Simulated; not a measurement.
## Br on Fe(110): change of the work function

How does Br on the shortbridge site change the work function of Fe(110) as the layer fills?

Calculated with an electronic-structure code; plane-wave DFT, PBE, built-in PAW.

**1. Set-up**

The cell holds 4 atoms: 4 Fe. Its edges and angles: a = 2.485 Å, b = 2.485 Å, c = 24.088 Å, α = 90.0°, β = 90.0°, γ = 70.5°. Vacuum lies along c.

**2. The clean slab**

The bare slab comes first, as the zero from which every change is counted. The two lowest layers are held at bulk places and the upper ones relax. The dipole correction removes the false field that a one-sided slab makes across the periodic vacuum, so each face gets a flat vacuum level of its own.

Contents of input.yaml:

```yaml
crystal:
  lattice:
    - [2.029396462, -1.435, 0.0]
    - [2.029396462, 1.435, 0.0]
    - [0.0, 0.0, 24.088189386]
  atoms:
    - { symbol: Fe, position: [0.0, 0.0, 0.3736270857], spin: 2.5 }
    - { symbol: Fe, position: [0.5, 0.5, 0.4578756952], spin: 2.5 }
    - { symbol: Fe, position: [0.0, 0.0, 0.5421243048], spin: 2.5 }
    - { symbol: Fe, position: [0.5, 0.5, 0.6263729143], spin: 2.5 }
magnetization:
  spin_polarized: true
kpoints:
  mp_grid: { grid: [13, 13, 1] }
hamiltonian:
  xc: pbe
scf:
  occupations: { method: fermi_dirac, width: 0.1 }
  convergence: { dr2_threshold: 1.0e-08 }
efield:
  axis: 3
  dipole_correction: true
  ramp_position: 0.97
  ramp_width: 0.06
relax:
  f_tol: 0.02
  max_steps: 60
  constraints: [{ sites: [0, 1] }]
output:
  write_potential: true
  write_density: true
  volumetric_format: npy
```

The run is started by

```console
> dft run input.yaml --threads 4 --pin off --max-ram 12288MiB --backend cpu --events-out ev --progress --plain --runs-dir out
```

Numbers of over 12 decimals in the logs are rounded to 6 here.

What it wrote:

```text
Engine: dft, aarch64-unknown-linux-gnu
Pseudopotentials: kind: paw
Pseudopotential: Fe, paw, valence charge 16, recommended cutoff 420 eV (normal), Fe.paw
Functional definition: PBE
  parameter kappa = 0.804
  parameter beta = 0.066725
  exchange = pbe_x(kappa = kappa, mu = beta*pi^2/3)
  correlation = pbe_c(beta = beta)
Crystal: 4 atoms, lattice volume = 140.298 Å³
Basis set: ecut = 420 eV, 2715 PW (Γ), exchange–correlation on 36×36×324 points (8 copies of the dense FFT grid, shifted against one another)
Bands: 45, of which v1, the nominal top of the filled ones, is band 32 counted from 1 (31 counted from 0)
Symmetry: 4 space group operations
k-points: 49 of 169
Non-local potential: Fe, projectors of the file, l = 0: 3, l = 1: 2, l = 2: 3, l = 3: 1
PAW form: soft (Blöchl's): semilocal exchange-correlation on the pseudo side does not see the compensation charge
PAW one-centre angular grid: Fe, 590 points (default); XC on 64 Gauss nodes
Initial density: superposition of atomic densities (neutral atoms: chi_scale 0, normalization atom)
Starting moments: Σ|m| = 10 μB on 4 of 4 sites
Initial wavefunctions: pseudopotential atomic-orbital guess
Functional: x = pbe(κ = 0.804, μ = 0.219515), c = pbe(β = 0.066725)
SCF iter   1: F=—  HF=-17919.410135 eV  |F-HF|=—  |Δ(HF+E_count)|=         —  Δρ=4.19e-2 (↑1.53e-2 ↓4.19e-2)  dr2=8.41e0  dr2_m=4.93e-1  M=9.697 μB ∫|m|=9.801 μB  β_m=1.00  ethr=3.10e-3  p=0.000 e·Å  D=4.69e-13 V/Å  ΔV_dip=-0.00 eV  dr2_dipole=1.81e-11  V_vac-E_F(+/−)=7.54/7.54 eV  ⟨swp⟩=11.3  Hψ=23420  notcnv=0  defer=47
Mixer restart at iter 1: flushing history
efield: sawtooth ramp at fractional position 0.9700 (set: `efield.ramp_position`, or a place that a band, a saddle search or an elastic batch's reference lends), width 0.0600; the density the first Hamiltonian is built on has a dipole p = 0.000 e·Å; the dipole correction subtracts the counter field D = 4.69e-13 V/Å, which shifts the + side's vacuum level by -0.00 eV against the − side's; the planar-averaged density in the ramp window peaks in size at 7.9e-6 e/Å³
preconditioner: auto → LDOS  [metal: Δε(μ)=0.004 eV  Ē_g=6.680 eV  σ=0.100 eV  W_gap=0.01  n_scr=18 (ndim 8)  ℏωp=17.7 eV  f_vac=0.593  D(μ)=5.34/eV (n_scr^D=20)]
spin=Collinear: LDOS preconditioning applied to the charge; magnetization (m = ρ↑ − ρ↓) channel mixes plain (no charge-response kernel on spin).
SCF iter   2: F=—  HF=-17918.191032 eV  |F-HF|=—  |Δ(HF+E_count)|=    1.22e0  Δρ=1.23e-2 (↑1.23e-2 ↓9.12e-3)  dr2=9.47e-1  dr2_m=7.67e-2  M=9.717 μB ∫|m|=10.020 μB  β_m=0.34  ethr=3.10e-3  p=-0.000 e·Å  D=-7.11e-6 V/Å  ΔV_dip=0.00 eV  dr2_dipole=1.46e-5  V_vac-E_F(+/−)=6.44/6.44 eV  ⟨swp⟩=2.8  Hψ=8308  notcnv=0  defer=172
density mixer auto → msr1: a metal under ldos (density of states about μ 2.95 of a free-electron gas's, 18 screened modes)
SCF iter   3: F=—  HF=-17919.178567 eV  |F-HF|=—  |Δ(HF+E_count)|=   9.88e-1  Δρ=5.93e-3 (↑5.93e-3 ↓4.21e-3)  dr2=1.35e-1  dr2_m=1.61e-2  M=9.689 μB ∫|m|=10.055 μB  β_m=0.46  ethr=1.48e-3  p=-0.000 e·Å  D=-6.93e-5 V/Å  ΔV_dip=0.00 eV  dr2_dipole=2.73e-9  V_vac-E_F(+/−)=5.76/5.76 eV  ⟨swp⟩=2.9  Hψ=7252  notcnv=0  defer=173
SCF iter   4: F=—  HF=-17919.984859 eV  |F-HF|=—  |Δ(HF+E_count)|=         —  Δρ=1.00e-2 (↑1.00e-2 ↓5.98e-3)  dr2=3.30e-2  dr2_m=7.83e-2  M=10.043 μB ∫|m|=10.448 μB  β_m=0.46  ethr=2.11e-4  p=-0.000 e·Å  D=-5.53e-5 V/Å  ΔV_dip=0.00 eV  dr2_dipole=5.88e-7  V_vac-E_F(+/−)=5.13/5.13 eV  ⟨swp⟩=3.4  Hψ=9003  notcnv=0  defer=186
SCF iter   5: F=—  HF=-17920.154039 eV  |F-HF|=—  |Δ(HF+E_count)|=   1.69e-1  Δρ=5.16e-3 (↑5.16e-3 ↓3.63e-3)  dr2=8.81e-3  dr2_m=2.32e-2  M=10.069 μB ∫|m|=10.485 μB  β_m=0.73  ethr=5.16e-5  p=-0.000 e·Å  D=-4.52e-5 V/Å  ΔV_dip=0.00 eV  dr2_dipole=4.17e-6  V_vac-E_F(+/−)=4.90/4.90 eV  ⟨swp⟩=2.8  Hψ=9301  notcnv=0  defer=199
SCF iter   6: F=—  HF=-17920.183683 eV  |F-HF|=—  |Δ(HF+E_count)|=   2.96e-2  Δρ=2.28e-3 (↑2.28e-3 ↓8.06e-4)  dr2=8.68e-3  dr2_m=2.49e-3  M=10.156 μB ∫|m|=10.572 μB  β_m=0.72  ethr=1.38e-5  p=0.000 e·Å  D=2.36e-5 V/Å  ΔV_dip=-0.00 eV  dr2_dipole=2.35e-6  V_vac-E_F(+/−)=4.78/4.78 eV  ⟨swp⟩=3.1  Hψ=9570  notcnv=0  defer=198
SCF iter   7: F=—  HF=-17920.180853 eV  |F-HF|=—  |Δ(HF+E_count)|=   2.83e-3  Δρ=1.08e-3 (↑1.08e-3 ↓4.68e-4)  dr2=2.31e-3  dr2_m=1.81e-4  M=10.135 μB ∫|m|=10.556 μB  β_m=0.65  ethr=1.36e-5  p=-0.000 e·Å  D=-1.18e-5 V/Å  ΔV_dip=0.00 eV  dr2_dipole=7.23e-7  V_vac-E_F(+/−)=4.74/4.74 eV  ⟨swp⟩=2.2  Hψ=7599  notcnv=0  defer=196
SCF iter   8: F=—  HF=-17920.181798 eV  |F-HF|=—  |Δ(HF+E_count)|=   9.45e-4  Δρ=3.62e-4 (↑3.62e-4 ↓1.72e-4)  dr2=2.34e-4  dr2_m=3.39e-5  M=10.142 μB ∫|m|=10.563 μB  β_m=0.81  ethr=3.61e-6  p=-0.000 e·Å  D=-2.30e-6 V/Å  ΔV_dip=0.00 eV  dr2_dipole=1.33e-10  V_vac-E_F(+/−)=4.74/4.74 eV  ⟨swp⟩=2.1  Hψ=6302  notcnv=0  defer=193
SCF iter   9: F=—  HF=-17920.182119 eV  |F-HF|=—  |Δ(HF+E_count)|=   3.21e-4  Δρ=1.30e-4 (↑1.30e-4 ↓9.37e-5)  dr2=4.87e-5  dr2_m=4.79e-6  M=10.146 μB ∫|m|=10.566 μB  β_m=0.91  ethr=3.65e-7  p=-0.000 e·Å  D=-8.79e-6 V/Å  ΔV_dip=0.00 eV  dr2_dipole=3.30e-7  V_vac-E_F(+/−)=4.74/4.74 eV  ⟨swp⟩=3.3  Hψ=9174  notcnv=0  defer=193
SCF iter  10: F=—  HF=-17920.182137 eV  |F-HF|=—  |Δ(HF+E_count)|=   1.82e-5  Δρ=9.63e-5 (↑9.63e-5 ↓4.02e-5)  dr2=1.67e-5  dr2_m=3.98e-6  M=10.149 μB ∫|m|=10.568 μB  β_m=0.81  ethr=7.60e-8  p=0.000 e·Å  D=1.25e-5 V/Å  ΔV_dip=-0.00 eV  dr2_dipole=7.90e-7  V_vac-E_F(+/−)=4.75/4.75 eV  ⟨swp⟩=2.3  Hψ=7416  notcnv=0  defer=193
SCF iter  11: F=—  HF=-17920.182134 eV  |F-HF|=—  |Δ(HF+E_count)|=   3.41e-6  Δρ=3.77e-5 (↑3.77e-5 ↓2.20e-5)  dr2=3.74e-6  dr2_m=1.73e-7  M=10.149 μB ∫|m|=10.568 μB  β_m=0.68  ethr=2.60e-8  p=-0.000 e·Å  D=-9.71e-6 V/Å  ΔV_dip=0.00 eV  dr2_dipole=1.57e-7  V_vac-E_F(+/−)=4.75/4.75 eV  ⟨swp⟩=2.6  Hψ=7431  notcnv=0  defer=193
SCF iter  12: F=—  HF=-17920.182133 eV  |F-HF|=—  |Δ(HF+E_count)|=   8.14e-7  Δρ=1.17e-5 (↑1.17e-5 ↓6.79e-6)  dr2=4.84e-7  dr2_m=2.34e-8  M=10.149 μB ∫|m|=10.569 μB  β_m=0.61  ethr=5.84e-9  p=0.000 e·Å  D=2.39e-6 V/Å  ΔV_dip=-0.00 eV  dr2_dipole=4.19e-9  V_vac-E_F(+/−)=4.75/4.75 eV  ⟨swp⟩=2.3  Hψ=6613  notcnv=0  defer=193
SCF iter  13: F=—  HF=-17920.182133 eV  |F-HF|=—  |Δ(HF+E_count)|=   2.36e-8  Δρ=5.35e-6 (↑5.35e-6 ↓2.42e-6)  dr2=1.04e-7  dr2_m=9.48e-9  M=10.149 μB ∫|m|=10.569 μB  β_m=0.63  ethr=7.56e-10  p=-0.000 e·Å  D=-7.17e-7 V/Å  ΔV_dip=0.00 eV  dr2_dipole=9.84e-9  V_vac-E_F(+/−)=4.75/4.75 eV  ⟨swp⟩=3.0  Hψ=8156  notcnv=0  defer=193
[...]
SCF iter   3: F=—  HF=-17920.191302 eV  |F-HF|=—  |Δ(HF+E_count)|=   4.81e-4  Δρ=9.40e-4 (↑9.40e-4 ↓3.75e-4)  dr2=2.74e-3  dr2_m=4.47e-4  M=10.032 μB ∫|m|=10.439 μB  β_m=0.60  ethr=1.72e-5  p=0.002 e·Å  D=2.28e-3 V/Å  ΔV_dip=-0.05 eV  dr2_dipole=8.22e-4  V_vac-E_F(+/−)=4.69/4.74 eV  ⟨swp⟩=2.0  Hψ=5099  notcnv=0  defer=205
SCF iter   4: F=—  HF=-17920.192030 eV  |F-HF|=—  |Δ(HF+E_count)|=   7.27e-4  Δρ=5.95e-4 (↑5.95e-4 ↓3.54e-4)  dr2=1.53e-3  dr2_m=2.06e-4  M=10.027 μB ∫|m|=10.433 μB  β_m=0.52  ethr=4.27e-6  p=0.002 e·Å  D=2.08e-3 V/Å  ΔV_dip=-0.05 eV  dr2_dipole=5.65e-4  V_vac-E_F(+/−)=4.70/4.75 eV  ⟨swp⟩=2.0  Hψ=6201  notcnv=0  defer=203
SCF iter   5: F=—  HF=-17920.191922 eV  |F-HF|=—  |Δ(HF+E_count)|=   1.08e-4  Δρ=1.92e-4 (↑1.18e-4 ↓1.92e-4)  dr2=3.50e-4  dr2_m=2.37e-5  M=10.026 μB ∫|m|=10.431 μB  β_m=0.61  ethr=2.39e-6  p=0.001 e·Å  D=1.65e-3 V/Å  ΔV_dip=-0.04 eV  dr2_dipole=1.57e-4  V_vac-E_F(+/−)=4.71/4.75 eV  ⟨swp⟩=2.2  Hψ=5800  notcnv=0  defer=203
SCF iter   6: F=—  HF=-17920.191924 eV  |F-HF|=—  |Δ(HF+E_count)|=   1.98e-6  Δρ=1.37e-4 (↑1.37e-4 ↓7.50e-5)  dr2=7.44e-5  dr2_m=7.70e-6  M=10.027 μB ∫|m|=10.432 μB  β_m=0.58  ethr=5.47e-7  p=0.001 e·Å  D=1.36e-3 V/Å  ΔV_dip=-0.03 eV  dr2_dipole=2.63e-5  V_vac-E_F(+/−)=4.72/4.75 eV  ⟨swp⟩=1.7  Hψ=5233  notcnv=0  defer=203
SCF iter   7: F=—  HF=-17920.191917 eV  |F-HF|=—  |Δ(HF+E_count)|=   7.11e-6  Δρ=4.20e-5 (↑4.20e-5 ↓2.06e-5)  dr2=2.69e-6  dr2_m=7.91e-7  M=10.026 μB ∫|m|=10.431 μB  β_m=0.53  ethr=1.16e-7  p=0.001 e·Å  D=1.08e-3 V/Å  ΔV_dip=-0.03 eV  dr2_dipole=9.99e-8  V_vac-E_F(+/−)=4.72/4.75 eV  ⟨swp⟩=2.0  Hψ=5868  notcnv=0  defer=203
SCF iter   8: F=—  HF=-17920.191916 eV  |F-HF|=—  |Δ(HF+E_count)|=   1.46e-7  Δρ=1.66e-5 (↑1.66e-5 ↓1.09e-5)  dr2=6.42e-7  dr2_m=1.56e-7  M=10.026 μB ∫|m|=10.431 μB  β_m=0.55  ethr=4.21e-9  p=0.001 e·Å  D=9.89e-4 V/Å  ΔV_dip=-0.02 eV  dr2_dipole=1.84e-7  V_vac-E_F(+/−)=4.73/4.75 eV  ⟨swp⟩=3.2  Hψ=8208  notcnv=0  defer=203
SCF iter   9: F=—  HF=-17920.191917 eV  |F-HF|=—  |Δ(HF+E_count)|=   3.21e-7  Δρ=7.19e-6 (↑7.05e-6 ↓7.19e-6)  dr2=8.40e-7  dr2_m=4.36e-8  M=10.026 μB ∫|m|=10.431 μB  β_m=0.53  ethr=1.00e-9  p=0.001 e·Å  D=9.46e-4 V/Å  ΔV_dip=-0.02 eV  dr2_dipole=4.39e-7  V_vac-E_F(+/−)=4.73/4.75 eV  ⟨swp⟩=2.1  Hψ=6385  notcnv=0  defer=203
SCF iter  10: F=—  HF=-17920.191917 eV  |F-HF|=—  |Δ(HF+E_count)|=   1.62e-8  Δρ=4.22e-6 (↑4.22e-6 ↓2.15e-6)  dr2=3.29e-8  dr2_m=1.02e-8  M=10.026 μB ∫|m|=10.431 μB  β_m=0.51  ethr=1.00e-9  p=0.001 e·Å  D=8.73e-4 V/Å  ΔV_dip=-0.02 eV  dr2_dipole=3.26e-9  V_vac-E_F(+/−)=4.73/4.75 eV  ⟨swp⟩=1.9  Hψ=5345  notcnv=0  defer=203
SCF iter  11: F=—  HF=-17920.191917 eV  |F-HF|=—  |Δ(HF+E_count)|=   2.13e-8  Δρ=1.89e-6 (↑1.89e-6 ↓1.00e-6)  dr2=8.95e-9  dr2_m=1.06e-9  M=10.026 μB ∫|m|=10.431 μB  β_m=0.55  ethr=5.14e-11  p=0.001 e·Å  D=8.66e-4 V/Å  ΔV_dip=-0.02 eV  dr2_dipole=1.32e-10  V_vac-E_F(+/−)=4.73/4.75 eV  ⟨swp⟩=2.4  Hψ=6980  notcnv=0  defer=203
SCF iter  12: F=—  HF=-17920.191917 eV  |F-HF|=—  |Δ(HF+E_count)|=   9.64e-9  Δρ=8.64e-7 (↑5.56e-7 ↓8.64e-7)  dr2=1.36e-8  dr2_m=3.66e-10  M=10.026 μB ∫|m|=10.431 μB  β_m=0.50  ethr=1.40e-11  p=0.001 e·Å  D=8.60e-4 V/Å  ΔV_dip=-0.02 eV  dr2_dipole=2.09e-9  V_vac-E_F(+/−)=4.73/4.75 eV  ⟨swp⟩=2.3  Hψ=6694  notcnv=0  defer=203
SCF iter  13: F=-17920.191917 eV  HF=-17920.191917 eV  |F-HF|=2.69e-10  |Δ(HF+E_count)|=   1.58e-9  Δρ=4.03e-7 (↑2.82e-7 ↓4.03e-7)  dr2=1.88e-9  dr2_m=1.44e-11  M=10.026 μB ∫|m|=10.431 μB  ethr=1.40e-11  p=0.001 e·Å  D=8.61e-4 V/Å  ΔV_dip=-0.02 eV  dr2_dipole=3.39e-10  V_vac-E_F(+/−)=4.73/4.75 eV  ⟨swp⟩=7.3  Hψ=24171  notcnv=0
SCF 3 converged in 13 iterations: F = -17920.191917 eV  dr2 = 1.88e-9
relax step   3: F+E_penalty+E_count = -17920.19191681 eV  Δ(F+E_penalty+E_count) = -3.108e-3 eV  max|allowed force component| = 6.432e-3 eV/Å  Δτ_max = 0.0483 Å  (13 SCF iters, accepted)
NSCF: frozen V_eff on 49 k-points
the band table was solved once a step of the walk had ended and its energy, with any forces and stress, was formed, with the checks that follow a solve (25278 applications of the Hamiltonian). They found nothing against the state; the energy, forces and stress were not computed again (output.eigenvalues in the input reference)
solved again in the potential of the output density, not every published eigenvalue holds within its bar: in spin ↑, 24 eigenvalues moved, the lowest at band 43; the one that moved furthest (k=0, band 43), published at 8.310 eV, moved by -0.0035 eV, against a bar of 0.0032 eV; in spin ↓, 8 eigenvalues moved, the lowest at band 43; the one that moved furthest (k=0, band 43), published at 8.386 eV, moved by -0.0034 eV, [...]
WARN: The output density's exchange-correlation potential varies sharply where the density is thin. Do not read a vacuum level from v_tot or v_xc, or from such a field of the output density. On a cell that repeats whose density bears no net charge and no dipole along the vacuum's axis use v_es (v_loc + v_h of the components); under efield.dipole_correction with no amplitude use v_es + v_field, which holds any externa [...]
SCF converged after 13 iterations
Magnetization: 10.0258 μB (37.0129 up, 26.9871 down)
Absolute magnetization: 10.4312 μB (∫|ρ↑−ρ↓|, with the PAW one-centre terms)
Spin contamination: 0.1821 ħ² per cell (⟨S²⟩ above its minimum at these occupations)
Per-site moments (μB) at R_I (Å): [(2.656263, 1.025266), (2.397117, 1.017347), (2.356009, 1.004322), (2.609383, 1.004322)]
Free energy (F): -17920.191917 eV
Harris-Foulkes:  -17920.191917 eV  (|F-HF|=2.69e-10)
Internal energy: -17920.034691 eV  (E = F + TS)
E sigma→0 (E₀):  -17920.113304 eV
Entropy (-TS):   -0.157226 eV (-39.307 meV/atom)
Fermi energy:    2.942565 eV
Dipole field:    D = 0.000891 V/Å  (p = 0.000690 e·Å, saw-weighted, corrected)
Work function:   Φ+ = 4.7283 eV   Φ− = 4.7497 eV
Levels:          The Fermi level and band energies are counted from a zero that moves with the ramp; work functions are not
--- Per-component energies (eV) ---
  E_band       = -1837.014344
  E_kinetic    = 1395.230894
  E_local      = -124892.726605  (includes V_loc(G=0)·N_el)
  E_nonlocal   = 884.100556
  E_hartree    = 61291.652282
  E_xc         = -466.871252
  E_vxc        = -600.802695  (∫ρ·V_xc dr)
  E_paw        = -5471.653992  (= ΣΔE_a)
  E_vpaw       = -1206.124681  (= ΣTr[D̂ρ^β])
  E_aug_tail   = 0.003193  (compensation charges beyond the density's cutoff)
  E_efield     = 0.000000  (sawtooth field / dipole correction)
  E_vefield    = 0.001563  (∫n·V_field dr)
  E_ewald      = 49340.230232
  E_smearing   = -0.157226  (= −TS)
  E_closure    = 0.000000  (closes the sum)
  Σ components = -17920.191917   (vs F -17920.191917, Δ=0.00e0)
--- Forces (eV/Å), atoms counted from 1 ---
  atom   1  Fe     0.00000000     0.00000000     0.28828870
  atom   2  Fe     0.00000000     0.00000000    -0.28574658
  atom   3  Fe     0.00000000     0.00000000    -0.00643246
  atom   4  Fe     0.00000000     0.00000000     0.00387549
  max |Σ_I F_I| component: 1.49e-5 eV/Å
--- Band table (eV; the first three rows and the last of 98) ---
  k-point 0 ↑: bands = [... 28 lower, 1.3424, 1.6099, 1.7209, 1.7499, 1.7612, 1.7872, 1.7959, 1.8799, ... 9 higher]
  k-point 1 ↑: bands = [... 28 lower, 1.4070, 1.4596, 1.5882, 1.6545, 1.7538, 1.7627, 1.8002, 1.8653, ... 9 higher]
  k-point 2 ↑: bands = [... 28 lower, 1.1763, 1.3151, 1.5541, 1.5662, 1.7406, 1.7634, 1.7988, 1.8398, ... 9 higher]
  k-point 48 ↓: bands = [... 28 lower, 4.2650, 4.3730, 4.4758, 5.0084, 5.0848, 5.2405, 5.3605, 5.4232, ... 9 higher]
--- Relaxed structure (3 steps of the walk, 3 accepted, 0 SCFs on fresh bases) ---
  F+E_penalty+E_count = -17920.19191681 eV   max|allowed force component| = 6.432e-3 eV/Å
  atoms:
    - { symbol: Fe, position: [0.0, 0.0, 0.373627] }
    - { symbol: Fe, position: [0.5, 0.5, 0.457876] }
    - { symbol: Fe, position: [0.0, 0.0, 0.541146] }
    - { symbol: Fe, position: [0.5, 0.5, 0.622800] }
```

Wall time 77 s (4 threads of Arm Neoverse V1, shared host); peak memory 0.75 GiB.

Relaxation path:

| step | energy less that of the first step (eV) | largest force component (eV/Å) |
| --- | --- | --- |
| 1 | 0.0000 | 0.2690 |
| 2 | -0.0067 | 0.1550 |
| 3 | -0.0098 | 0.0064 |

The run keeps the 4 symmetry operations that it works with, so distortions that break them were not tested.

The atoms that moved most (Å):

| atom | dx | dy | dz | length |
| --- | --- | --- | --- | --- |
| Fe4 | 0.000 | 0.000 | -0.086 | 0.086 |
| Fe3 | 0.000 | 0.000 | -0.024 | 0.024 |

The relaxed structure:

```cif
data_structure
_symmetry_space_group_name_H-M 'P 1'
_symmetry_Int_Tables_number 1
_cell_length_a 2.4855
_cell_length_b 2.4855
_cell_length_c 24.0882
_cell_angle_alpha 90.000
_cell_angle_beta 90.000
_cell_angle_gamma 70.529
_cell_volume 140.30
loop_
_atom_site_label
_atom_site_type_symbol
_atom_site_fract_x
_atom_site_fract_y
_atom_site_fract_z
_atom_site_occupancy
Fe1 Fe 0.00000 0.00000 0.37363 1
Fe2 Fe 0.50000 0.50000 0.45788 1
Fe3 Fe 0.00000 0.00000 0.54115 1
Fe4 Fe 0.50000 0.50000 0.62280 1
```

This step gave:

* energy at zero smearing: -17920.1133 eV
* total moment: 10.03 μB
* site moments: 2.656, 2.397, 2.356, 2.609 μB
* work function, upper face: 4.728 eV
* work function, lower face: 4.750 eV
* dipole along the normal: 6.90e-4 e·Å
* step between the vacuum levels: -0.02144 eV

Running mean over 2.029 Å of the planar mean; the ramp of the sawtooth is left out. The electron's electrostatic potential energy less the Fermi level by z:

z (Å), electron's electrostatic potential energy less the Fermi level (eV) and a bar from the least value:
```
      3.0        4.7 ##############################
      3.5        4.7 ##############################
      4.0        4.7 ##############################
      4.5        4.7 ##############################
      5.0        4.7 ##############################
      5.5        4.7 ##############################
      6.0        4.7 ##############################
      6.5        4.5 #############################
      7.0        3.9 ############################
      7.5        1.7 ########################
      8.0       -3.2 ##############
      8.5       -7.8 #####
      9.0       -9.4 #
      9.5       -9.5 #
     10.0       -9.5 #
     10.5       -9.5 #
     11.0       -9.5 #
     11.5       -9.6 #
     12.0       -9.7 #
     12.5       -9.6 #
     13.0       -9.6 #
     13.5       -9.9 #
     14.0      -10.1 
     14.5       -9.9 
     15.0       -9.5 #
     15.5       -7.8 #####
     16.0       -3.2 ##############
     16.5        1.7 ########################
     17.0        3.9 ############################
     17.5        4.5 #############################
     18.0        4.7 ##############################
     18.5        4.7 ##############################
     19.0        4.7 ##############################
     19.5        4.7 ##############################
     20.0        4.7 ##############################
     20.5        4.7 ##############################
     21.0        4.7 ##############################
```

Site moment by atom:

| atom | site moment (μB) |
| --- | --- |
| Fe1 | 2.66 |
| Fe2 | 2.40 |
| Fe3 | 2.36 |
| Fe4 | 2.61 |

The relaxation took 3 steps and lowered the energy by 0.0098 eV; the largest force on the free atoms ends at 0.0064 eV/Å.

The work function of the upper face is 4.73 eV.

(Part 1 of 5 ends here.)

[Logs are printed without paths, hosts, clocks, repeated set-up lines and the standing remarks that a program may print on its own settings, such as how far it seeks lower states.]

[Hosts, paths, dates, database ids (printed as entryN), source tags and the programs' standing remarks are cut or masked in the printed files.]

[Maps of the electrostatic potential energy from the program leave out the sawtooth potential of an applied field or a dipole correction, so their vacuum need not be flat; planar profiles and work functions include it.]
